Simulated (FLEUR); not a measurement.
# 1 ML Mn on Pd(111), fcc site, 3 substrate layers: parallel and opposed starts, part 2 of 3

Aim: find out whether 1 ML Mn on Pd(111), fcc site, 3 substrate layers carries moments, and which collinear order costs least.

FLEUR MaX-R8.1; PBE; all-electron FLAPW film, Dirac cores, scalar-relativistic bands.

So far, largest spin moment in the muffin-tin sphere (μB): step 2 (start 1: ferro +) 3.79.

### 3. Start 2: antiferro q=(0,1/2,0) +-

Reversing part of the moments tests the sign of the couplings between them.

This order needs a doubled cell of 8 atoms. The mesh is halved along the doubled vector, so that both cells sample the same points. The k list default-1 (kpts.xml, not shown) is a Γ-centred 12×6×1 mesh.

inp.xml reads:

```
<?xml version="1.0" encoding="UTF-8" standalone="no"?>
<fleurInput fleurInputVersion="0.39">
   <comment>
      MnPd3
   </comment>
   <calculationSetup>
      <cutoffs Kmax="3.6" Gmax="10.8" GmaxXC="10.8" numbands="0"/>
      <scfLoop itmax="120" minDistance="0.00002" maxIterBroyd="15" imix="Anderson" alpha="0.03" precondParam="0.0" spinf="2.0" sdNocoIR="T"/>
      <coreElectrons ctail="T" frcor="F" kcrel="0" coretail_lmax="0"/>
      <xcFunctional name="pbe" relativisticCorrections="F"/>
      <magnetism jspins="2"/>
      <soc l_soc="F" theta="0.0" phi="0.0" spav="F"/>
      <expertModes spex="0" secvar="F"/>
      <geometryOptimization l_f="F" forcealpha="1.0" forcemix="BFGS" epsdisp="0.00001" epsforce="0.00001"/>
      <ldaU l_linMix="F" mixParam="0.05" spinf="1.0"/>
   </calculationSetup>
   <cell>
      <bzIntegration valenceElectrons="126.0" mode="hist" fermiSmearingEnergy="0.00183747">
         <kPointListSelection listName="default-1"/>
         <xi:include xmlns:xi="http://www.w3.org/2001/XInclude" href="kpts.xml"> </xi:include>
      </bzIntegration>
      <xi:include xmlns:xi="http://www.w3.org/2001/XInclude" href="sym.xml"> </xi:include>
      <filmLattice scale="1.0" dVac="18.05" dTilda="20.55">
         <bravaisMatrixFilm>
            <row-1>    5.2019757148367676    -0.0000006099657985</row-1>
            <row-2>   -5.2019746583475834     9.0100862706821250</row-2>
         </bravaisMatrixFilm>
         <vacuumEnergyParameters vacuum="1" spinUp="-.25" spinDown="-.25"/>
         <vacuumEnergyParameters vacuum="2" spinUp="-.25" spinDown="-.25"/>
      </filmLattice>
   </cell>
   <atomSpecies>
      <species name="Palladium (Pd)" element="Pd" atomicNumber="46">
         <mtSphere radius="2.38" gridPoints="787" logIncrement="0.016"/>
         <atomicCutoffs lmax="8" lnonsphr="6"/>
         <electronConfig flipSpins="F">
            <coreConfig>(1s1/2) (2s1/2) (2p1/2) (2p3/2) (3s1/2) (3p1/2) (3p3/2) (4s1/2) (3d3/2) (3d5/2)</coreConfig>
            <valenceConfig>(4p1/2) (4p3/2) (5s1/2) (4d3/2) (4d5/2)</valenceConfig>
            <stateOccupation state="(5s1/2)" spinUp="0.500000" spinDown="0.500000"/>
            <stateOccupation state="(4d3/2)" spinUp="1.800000" spinDown="1.800000"/>
            <stateOccupation state="(4d5/2)" spinUp="2.700000" spinDown="2.700000"/>
         </electronConfig>
         <energyParameters s="5" p="5" d="4" f="4"/>
         <lo type="SCLO" l="1" n="4" eDeriv="0"/>
      </species>
      <species name="Manganese 3.500" element="Mn" atomicNumber="25">
         <mtSphere radius="2.38" gridPoints="787" logIncrement="0.015"/>
         <atomicCutoffs lmax="8" lnonsphr="6"/>
         <electronConfig flipSpins="F">
            <coreConfig>(1s1/2) (2s1/2) (2p1/2) (2p3/2)</coreConfig>
            <valenceConfig>(3s1/2) (3p1/2) (3p3/2) (4s1/2) (3d3/2) (3d5/2)</valenceConfig>
            <stateOccupation state="(3d3/2)" spinUp="1.25" spinDown="0.75"/>
            <stateOccupation state="(3d5/2)" spinUp="3.0" spinDown="0.0"/>
         </electronConfig>
         <energyParameters s="4" p="4" d="3" f="4"/>
         <lo type="SCLO" l="0" n="3" eDeriv="0"/>
         <lo type="SCLO" l="1" n="3" eDeriv="0"/>
      </species>
      <species name="Manganese -3.500" element="Mn" atomicNumber="25">
         <mtSphere radius="2.38" gridPoints="787" logIncrement="0.015"/>
         <atomicCutoffs lmax="8" lnonsphr="6"/>
         <electronConfig flipSpins="F">
            <coreConfig>(1s1/2) (2s1/2) (2p1/2) (2p3/2)</coreConfig>
            <valenceConfig>(3s1/2) (3p1/2) (3p3/2) (4s1/2) (3d3/2) (3d5/2)</valenceConfig>
            <stateOccupation state="(3d3/2)" spinUp="0.75" spinDown="1.25"/>
            <stateOccupation state="(3d5/2)" spinUp="0.0" spinDown="3.0"/>
         </electronConfig>
         <energyParameters s="4" p="4" d="3" f="4"/>
         <lo type="SCLO" l="0" n="3" eDeriv="0"/>
         <lo type="SCLO" l="1" n="3" eDeriv="0"/>
      </species>
   </atomSpecies>
   <atomGroups>
      <atomGroup species="Palladium (Pd)">
         <filmPos label="                   1">.0000000000 .0000000000 -6.2467381531</filmPos>
         <force calculate="T" relaxXYZ="TTT"/>
      </atomGroup>
      <atomGroup species="Palladium (Pd)">
         <filmPos label="                   2">.0000000000 1.000/2.000 -6.2467381531</filmPos>
         <force calculate="T" relaxXYZ="TTT"/>
      </atomGroup>
      <atomGroup species="Palladium (Pd)">
         <filmPos label="                   3">-1.000/3.000 1.000/6.000 -1.9993223353</filmPos>
         <force calculate="T" relaxXYZ="TTT"/>
      </atomGroup>
      <atomGroup species="Palladium (Pd)">
         <filmPos label="                   4">-1.000/3.000 -1.000/3.000 -1.9993223353</filmPos>
         <force calculate="T" relaxXYZ="TTT"/>
      </atomGroup>
      <atomGroup species="Palladium (Pd)">
         <filmPos label="                   5">1.000/3.000 1.000/3.000 2.2480545329</filmPos>
         <force calculate="T" relaxXYZ="TTT"/>
      </atomGroup>
      <atomGroup species="Palladium (Pd)">
         <filmPos label="                   6">1.000/3.000 -1.000/6.000 2.2480545329</filmPos>
         <force calculate="T" relaxXYZ="TTT"/>
      </atomGroup>
      <atomGroup species="Manganese 3.500">
         <filmPos label="                   7">.0000000000 .0000000000 6.2467381531</filmPos>
         <force calculate="T" relaxXYZ="TTT"/>
      </atomGroup>
      <atomGroup species="Manganese -3.500">
         <filmPos label="                   8">.0000000000 1.000/2.000 6.2467381531</filmPos>
         <force calculate="T" relaxXYZ="TTT"/>
      </atomGroup>
   </atomGroups>
   <output dos="F" band="F" slice="F">
      <bandDOS minEnergy="-.5*Htr" maxEnergy="0.5*Htr" sigma="0.015" storeEVData="T"/>
      <plotting iplot="0" polar="F">
         <plot TwoD="T" vec1="  1.0  0.0  0.0" vec2="  0.0  1.0  0.0" vec3="  0.0  0.0  1.0" zero="  0.0  0.0 -0.5" file="plot"/>
      </plotting>
      <moessbauerParams electricFieldGradient="F" isomerShift="F" coreHyperfine="F" valenceHyperfine="F"/>
   </output>
</fleurInput>
```

crystal.txt reads:

```
MnPd3
&input film=T cartesian=F /
2.75276700000  -0.00000032278  0.00000000000
-2.75276644093  4.76793232278  0.00000000000
0.00000000000  0.00000000000  1.00000000000
1.8897261246
1.0 1.0 1.0

8
46 0.00000000000  0.00000000000  -6.24673815310
46 0.00000000000  0.50000000000  -6.24673815310
46 0.66666650000  0.16666650000  -1.99932233531
46 0.66666650000  0.66666650000  -1.99932233531
46 0.33333350000  0.33333350000  2.24805453288
46 0.33333350000  0.83333350000  2.24805453288
25 0.00000000000  0.00000000000  6.24673815310 : 3.500
25 0.00000000000  0.50000000000  6.24673815310 : -3.500

&kpt div1=12 div2=6 div3=1 gamma=T /
```

On the command line:

```bash
$ OMP_NUM_THREADS=1 inpgen -f crystal.txt > inpgen.log  # inp.xml is then edited as shown
$ OMP_NUM_THREADS=1 mpirun -n 4 fleur_MPI > fleur.log
```

Log:

```text
[banner, memory and clock lines left out]
Welcome to FLEUR        (www.flapw.de)
      MaX-Release 8.1          (www.max-centre.eu)

 ========== k-point set info ==========
 Selected k-point list: default-1
 k-point list type: mesh
 0 x 0 x 0
 Number of k points: 40

 ------------Calculation Setup---------------------------
 Number of PE/node        :            4
 Number of OMP-threads    :            1
 k-points in parallel     :            4
 pe's per k-point         :            1
 No of k-point loops      :           10
 Eigenvalue solver        :       lapack
 Number of basis functions:          826
 Approximate size of matrices (H+S) per k-point:         0.020 GB
 Iteration:     1   Distance:      56.42811764 me/bohr^3
 Iteration:     2   Distance:      73.61090313 me/bohr^3
 Iteration:     3   Distance:      21.59089121 me/bohr^3
 Iteration:     4   Distance:      12.58491887 me/bohr^3
 Iteration:     5   Distance:      11.19206042 me/bohr^3
 Iteration:     6   Distance:      10.25581539 me/bohr^3
 Iteration:     7   Distance:       7.30471623 me/bohr^3
 Iteration:     8   Distance:       5.14138900 me/bohr^3
 Iteration:     9   Distance:       5.17911831 me/bohr^3
 Iteration:    10   Distance:       3.80692646 me/bohr^3
[... 37 iterations left out ...]
 Iteration:    48   Distance:       0.00035153 me/bohr^3
 Iteration:    49   Distance:       0.00041583 me/bohr^3
 Iteration:    50   Distance:       0.00025003 me/bohr^3
 Iteration:    51   Distance:       0.00011853 me/bohr^3
 Iteration:    52   Distance:       0.00016357 me/bohr^3
 Iteration:    53   Distance:       0.00011235 me/bohr^3
 Iteration:    54   Distance:       0.00004575 me/bohr^3
 Iteration:    55   Distance:       0.00004014 me/bohr^3
 Iteration:    56   Distance:       0.00005411 me/bohr^3
 Iteration:    57   Distance:       0.00001244 me/bohr^3

 ********************************************************************
 Run finished successfully
 Stop message:
   all done
 ********************************************************************

--- out.xml (last complete iteration) ---
<iteration numberForCurrentRun="   57" overallNumber="   57">
         [... left out ...]
         <bandgap value="0.0000005600" units="eV"/>
         <sumValenceSingleParticleEnergies value="-126.6276133625" units="Htr"/>
         <FermiEnergy value="-0.1661983158" units="Htr"/>
         <valenceDensity>
            <mtCharges spin="1">
               <mtCharge atomType="1" total="7.2439159" s="0.1511952" p="3.0766813" d="4.0015019" f="0.0113030"/>
               <mtCharge atomType="2" total="7.2377920" s="0.1507375" p="3.0770132" d="3.9954999" f="0.0113090"/>
               <mtCharge atomType="3" total="7.3013092" s="0.1566462" p="3.1079055" d="4.0168823" f="0.0156091"/>
               <mtCharge atomType="4" total="7.2393662" s="0.1564960" p="3.1096931" d="3.9531857" f="0.0157089"/>
               <mtCharge atomType="5" total="7.2671363" s="0.1698519" p="3.1212469" d="3.9572348" f="0.0148540"/>
               <mtCharge atomType="6" total="7.3202433" s="0.1675412" p="3.1206445" d="4.0120776" f="0.0157767"/>
               <mtCharge atomType="7" total="8.7024151" s="1.2167655" p="3.1574748" d="4.3171401" f="0.0083738"/>
               <mtCharge atomType="8" total="4.9460123" s="1.1607161" p="3.1102691" d="0.6627059" f="0.0093238"/>
            </mtCharges>
            <mtCharges spin="2">
               <mtCharge atomType="1" total="7.2377842" s="0.1507369" p="3.0770132" d="3.9954928" f="0.0113090"/>
               <mtCharge atomType="2" total="7.2439104" s="0.1511957" p="3.0766815" d="4.0014956" f="0.0113031"/>
               <mtCharge atomType="3" total="7.2393591" s="0.1564959" p="3.1096929" d="3.9531789" f="0.0157088"/>
               <mtCharge atomType="4" total="7.3013026" s="0.1566462" p="3.1079055" d="4.0168757" f="0.0156091"/>
               <mtCharge atomType="5" total="7.3202428" s="0.1675415" p="3.1206446" d="4.0120766" f="0.0157767"/>
               <mtCharge atomType="6" total="7.2671342" s="0.1698516" p="3.1212468" d="3.9572332" f="0.0148540"/>
               <mtCharge atomType="7" total="4.9460110" s="1.1607160" p="3.1102699" d="0.6627038" f="0.0093238"/>
               <mtCharge atomType="8" total="8.7024161" s="1.2167668" p="3.1574766" d="4.3171379" f="0.0083738"/>
            </mtCharges>
            <spinDependentCharge spin="1" total="63.0000125" interstitial="5.5230115" mtSpheres="57.2581903" vacuum1="0.1212065" vacuum2="0.0976041"/>
            <spinDependentCharge spin="2" total="62.9999881" interstitial="5.5230168" mtSpheres="57.2581603" vacuum1="0.1212070" vacuum2="0.0976039"/>
            <totalCharge value="126.0000005415"/>
         </valenceDensity>
         [... left out ...]
         <magneticMomentsInMTSpheres units="muBohr">
            <globalMagMoment atomType="1" vec="0.00000   0.00000   0.00613"/>
            <localMagMoment atomType="1" vec="0.00000   0.00000   0.00613"/>
            <globalMagMoment atomType="2" vec="0.00000   0.00000  -0.00612"/>
            <localMagMoment atomType="2" vec="0.00000   0.00000  -0.00612"/>
            <globalMagMoment atomType="3" vec="0.00000   0.00000   0.06195"/>
            <localMagMoment atomType="3" vec="0.00000   0.00000   0.06195"/>
            <globalMagMoment atomType="4" vec="0.00000   0.00000  -0.06194"/>
            <localMagMoment atomType="4" vec="0.00000   0.00000  -0.06194"/>
            <globalMagMoment atomType="5" vec="0.00000   0.00000  -0.05311"/>
            <localMagMoment atomType="5" vec="0.00000   0.00000  -0.05311"/>
            <globalMagMoment atomType="6" vec="0.00000   0.00000   0.05311"/>
            <localMagMoment atomType="6" vec="0.00000   0.00000   0.05311"/>
            <globalMagMoment atomType="7" vec="0.00000   0.00000   3.75640"/>
            <localMagMoment atomType="7" vec="0.00000   0.00000   3.75640"/>
            <globalMagMoment atomType="8" vec="0.00000   0.00000  -3.75640"/>
            <localMagMoment atomType="8" vec="0.00000   0.00000  -3.75640"/>
         </magneticMomentsInMTSpheres>
         <orbitalMomentsInMTSpheres units="muBohr">
[... rest left out ...]
```

Wall time 22 min (4 MPI ranks of Arm Neoverse V1, shared host); peak memory 1.8 GiB; 88 min of CPU time.

Spin moment in the muffin-tin sphere by atom:

```tsv
atom	spin moment in the muffin-tin sphere (μB)
Pd1	0.01
Pd2	-0.01
Pd3	0.06
Pd4	-0.06
Pd5	-0.05
Pd6	0.05
Mn7	3.76
Mn8	-3.76
```

Read from the output:

- free energy: -887077.7845 eV
- program's band gap on this mesh (in a metal only a level spacing): 5.60e-7 eV
- magnetization: 0 μB
- final state: antiferromagnetic

It lies 254 meV a seeded atom under the first start, and its largest moment is 3.76 μB against 3.79 μB.

### 4. Order 3, typed as no spin polarisation

A spinless run gives the zero against which the gain from the moments is read.

The k list default-1 (kpts.xml, not shown) is a Γ-centred 12×12×1 mesh.

inp.xml reads:

```
<?xml version="1.0" encoding="UTF-8" standalone="no"?>
<fleurInput fleurInputVersion="0.39">
   <comment>
      MnPd3
   </comment>
   <calculationSetup>
      <cutoffs Kmax="3.6" Gmax="10.8" GmaxXC="10.8" numbands="0"/>
      <scfLoop itmax="120" minDistance="0.00002" maxIterBroyd="15" imix="Anderson" alpha="0.03" precondParam="0.0" spinf="2.0" sdNocoIR="T"/>
      <coreElectrons ctail="T" frcor="F" kcrel="0" coretail_lmax="0"/>
      <xcFunctional name="pbe" relativisticCorrections="F"/>
      <magnetism jspins="1"/>
      <soc l_soc="F" theta="0.0" phi="0.0" spav="F"/>
      <expertModes spex="0" secvar="F"/>
      <geometryOptimization l_f="F" forcealpha="1.0" forcemix="BFGS" epsdisp="0.00001" epsforce="0.00001"/>
      <ldaU l_linMix="F" mixParam="0.05" spinf="1.0"/>
   </calculationSetup>
   <cell>
      <bzIntegration valenceElectrons="63.0" mode="hist" fermiSmearingEnergy="0.00183747">
         <kPointListSelection listName="default-1"/>
         <xi:include xmlns:xi="http://www.w3.org/2001/XInclude" href="kpts.xml"> </xi:include>
      </bzIntegration>
      <xi:include xmlns:xi="http://www.w3.org/2001/XInclude" href="sym.xml"> </xi:include>
      <filmLattice scale="1.0" dVac="18.05" dTilda="20.55">
         <bravaisMatrixFilm>
            <row-1>    5.2019755482385133    -0.0000004337677346</row-1>
            <row-2>   -2.6009873984606005     4.5050431915226197</row-2>
         </bravaisMatrixFilm>
         <vacuumEnergyParameters vacuum="1" spinUp="-.25" spinDown="-.25"/>
         <vacuumEnergyParameters vacuum="2" spinUp="-.25" spinDown="-.25"/>
      </filmLattice>
   </cell>
   <atomSpecies>
      <species name="Palladium (Pd)" element="Pd" atomicNumber="46">
         <mtSphere radius="2.38" gridPoints="787" logIncrement="0.016"/>
         <atomicCutoffs lmax="8" lnonsphr="6"/>
         <electronConfig flipSpins="F">
            <coreConfig>(1s1/2) (2s1/2) (2p1/2) (2p3/2) (3s1/2) (3p1/2) (3p3/2) (4s1/2) (3d3/2) (3d5/2)</coreConfig>
            <valenceConfig>(4p1/2) (4p3/2) (5s1/2) (4d3/2) (4d5/2)</valenceConfig>
            <stateOccupation state="(5s1/2)" spinUp="0.500000" spinDown="0.500000"/>
            <stateOccupation state="(4d3/2)" spinUp="1.800000" spinDown="1.800000"/>
            <stateOccupation state="(4d5/2)" spinUp="2.700000" spinDown="2.700000"/>
         </electronConfig>
         <energyParameters s="5" p="5" d="4" f="4"/>
         <lo type="SCLO" l="1" n="4" eDeriv="0"/>
      </species>
      <species name="Manganese (Mn)" element="Mn" atomicNumber="25">
         <mtSphere radius="2.38" gridPoints="787" logIncrement="0.015"/>
         <atomicCutoffs lmax="8" lnonsphr="6"/>
         <electronConfig flipSpins="F">
            <coreConfig>(1s1/2) (2s1/2) (2p1/2) (2p3/2)</coreConfig>
            <valenceConfig>(3s1/2) (3p1/2) (3p3/2) (4s1/2) (3d3/2) (3d5/2)</valenceConfig>
            <stateOccupation state="(3d3/2)" spinUp="1.000000" spinDown="1.000000"/>
            <stateOccupation state="(3d5/2)" spinUp="1.500000" spinDown="1.500000"/>
         </electronConfig>
         <energyParameters s="4" p="4" d="3" f="4"/>
         <lo type="SCLO" l="0" n="3" eDeriv="0"/>
         <lo type="SCLO" l="1" n="3" eDeriv="0"/>
      </species>
   </atomSpecies>
   <atomGroups>
      <atomGroup species="Palladium (Pd)">
         <filmPos label="                   1">.0000000000 .0000000000 -6.2467381531</filmPos>
         <force calculate="T" relaxXYZ="TTT"/>
      </atomGroup>
      <atomGroup species="Palladium (Pd)">
         <filmPos label="                   2">-1.000/3.000 1.000/3.000 -1.9993223353</filmPos>
         <force calculate="T" relaxXYZ="TTT"/>
      </atomGroup>
      <atomGroup species="Palladium (Pd)">
         <filmPos label="                   3">1.000/3.000 -1.000/3.000 2.2480545329</filmPos>
         <force calculate="T" relaxXYZ="TTT"/>
      </atomGroup>
      <atomGroup species="Manganese (Mn)">
         <filmPos label="                   4">.0000000000 .0000000000 6.2467381531</filmPos>
         <force calculate="T" relaxXYZ="TTT"/>
      </atomGroup>
   </atomGroups>
   <output dos="F" band="F" slice="F">
      <bandDOS minEnergy="-.5*Htr" maxEnergy="0.5*Htr" sigma="0.015" storeEVData="T"/>
      <plotting iplot="0" polar="F">
         <plot TwoD="T" vec1="  1.0  0.0  0.0" vec2="  0.0  1.0  0.0" vec3="  0.0  0.0  1.0" zero="  0.0  0.0 -0.5" file="plot"/>
      </plotting>
      <moessbauerParams electricFieldGradient="F" isomerShift="F" coreHyperfine="F" valenceHyperfine="F"/>
   </output>
</fleurInput>
```

crystal.txt reads:

```
MnPd3
&input film=T cartesian=F /
2.75276691184  -0.00000022954  0.00000000000
-1.37638325713  2.38396619112  0.00000000000
0.00000000000  0.00000000000  1.00000000000
1.8897261246
1.0 1.0 1.0

4
46 0.00000000000  0.00000000000  -6.24673815310
46 0.66666666667  0.33333333333  -1.99932233531
46 0.33333333333  0.66666666667  2.24805453288
25 0.00000000000  0.00000000000  6.24673815310

&kpt div1=12 div2=12 div3=1 gamma=T /
```

Log:

```text
[banner, memory and clock lines left out]
Welcome to FLEUR        (www.flapw.de)
      MaX-Release 8.1          (www.max-centre.eu)

 ========== k-point set info ==========
 Selected k-point list: default-1
 k-point list type: mesh
 0 x 0 x 0
 Number of k points: 20

 [... set-up left out ...]
 Iteration:     1   Distance:      68.22129467 me/bohr^3
 Iteration:     2   Distance:      76.20535985 me/bohr^3
 Iteration:     3   Distance:      22.73294325 me/bohr^3
 Iteration:     4   Distance:      15.23999811 me/bohr^3
 Iteration:     5   Distance:      16.13170698 me/bohr^3
[...]
<FermiEnergy value="-0.1846152730" units="Htr"/>
         [... left out ...]
         <totalEnergy value="   -16299.7080003327" units="Htr">
            <sumOfEigenvalues value="    -9798.5662124308">
               <coreElectrons value="-9734.3280363216"/>
               <valenceElectrons value="-64.2381761093"/>
            </sumOfEigenvalues>
         [... left out ...]
            <freeEnergy value="-16299.7104969978"/>
            <extrapolationTo0K value="-16299.7092486652"/>
         </totalEnergy>
         <densityConvergence units="me/bohr^3">
            <chargeDensity spin="1" distance="0.0000087532"/>
         </densityConvergence>
      </iteration>
```

Elapsed: 60 s, on 4 MPI ranks; peak memory 0.29 GiB; 4 min of CPU time.

Read from the output:

```
free energy                                                       : -443537.7180 eV
program's band gap on this mesh (in a metal only a level spacing) : 0.01758 eV
final state                                                       : non-magnetic (no spin polarisation)
```

It lies 920 meV a seeded atom over the first start.

(Part 2 of 3 ends here.)

[Logs and program files are shortened in this print: banners, set-up blocks, solver, clock and traceback lines can be left out without a mark of their own.]

[Logs are printed without paths, hosts, clocks, repeated set-up lines and the standing remarks that a program may print on its own settings, such as how far it seeks lower states.]

[Hosts, paths, dates, database ids (printed as entryN), source tags and the programs' standing remarks are cut or masked in the printed files.]

[Where a cell is said to come from a database of computed structures, the database is the Materials Project.]
